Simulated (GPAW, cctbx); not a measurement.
## ZnS: what bonding does to one electron reflection, worked out

ZnS, P6_3mc (no. 186), a = 3.8550 Å, b = 3.8550 Å, c = 6.2931 Å, α = 90.00°, β = 90.00°, γ = 120.00°.

| atom | mult. | x | y | z |
| --- | --- | --- | --- | --- |
| Zn1 | 2 | 1/3 | 2/3 | 0.0012 |
| S1 | 2 | 1/3 | 2/3 | 0.3758 |

The structure was built from the wurtzite structure type, with a starting volume within about 10 % of a database entry's, and then relaxed; it need not be the stable form.

A DFT run (GPAW, PBE, 450 eV, 6×6×3 k-points (along the axes of the calculation cell), Fermi–Dirac width 0.05 eV) gives the static X-ray structure factor of 100 as 38.865 e for the conventional cell; superposed free atoms give 38.719 e. **Problem.** Find the Fourier component V of the crystal potential and the two-beam extinction distance at 200 kV in both cases.

### 1. Geometry

The cell volume is Ω = 80.99 Å³ and d(100) = 3.3385 Å, so g = 1/d = 0.2995 Å⁻¹.

### 2. The nuclei

Electrons feel nuclei as well as electrons, so the nuclear charges are summed with the same phases.

Phase sums Σ exp(2πi h·x), turned so that the total is real and positive: Zn +1.000, S +1.000. Then F_Z = 30 × (+1.000) + 16 × (+1.000) = 46.00 e. The electron term has the same sign for this reflection.

### 3. Mott–Bethe

Poisson's equation, term by term, gives V = (e/4πε₀)(F_Z − F)/(πΩg²), with e/4πε₀ = 14.3996 V Å.

The prefactor is 14.3996 × 3.3385²/(π × 80.99) = 0.63074 V per electron. Free atoms: (46.00 − 38.719) × 0.63074 = 4.592 V. Crystal: (46.00 − 38.865) × 0.63074 = 4.500 V. F changes by +0.38 % and V by -2.0 %: the same 0.15 e is measured against F_Z − F = 7.3 e in place of F = 38.7 e.

### 4. Extinction distance

In the two-beam case ξ = 1/(λU) with U = 2γm₀eV/h², that is ξ = 150.41 V Å²/(γλV).

At 200 kV, λ = 0.02508 Å and γ = 1.3914. Free atoms: ξ = 939 Å. Crystal: ξ = 958 Å. The thickness fringes go as sin²(πt/ξ), so the two patterns slip by a quarter of a period when t|1/ξ₁ − 1/ξ₀| = 1/4, at t ≈ 1170 nm, thicker than usual samples. Thermal motion, absorption and many-beam coupling, left out here, change a real pattern.

### 5. Answer

V(100) is 4.50 V against 4.59 V, and ξ is 958 against 939 Å. Limits: static atoms, two beams.

What the underlying runs cost (ZnS), on shared hosts:

| program | run | level | atoms | k-mesh | cutoff | hardware | wall time |
| --- | --- | --- | --- | --- | --- | --- | --- |
| GPAW | relaxation | PBE | 4 | 4×4×3 | 570 eV | 4 MPI ranks of Arm Neoverse N1 | 40 s |
| GPAW | SCF and density | PBE | 4 | 6×6×3 | 450 eV | 4 MPI ranks of Arm Neoverse N1 | 11 s |
| cctbx | structure factors | – | – | – | – | 1 thread of Arm Neoverse N1 | 0.4 s |

Each time is that of one step. Some steps read the files of earlier runs, which need not all be listed here.
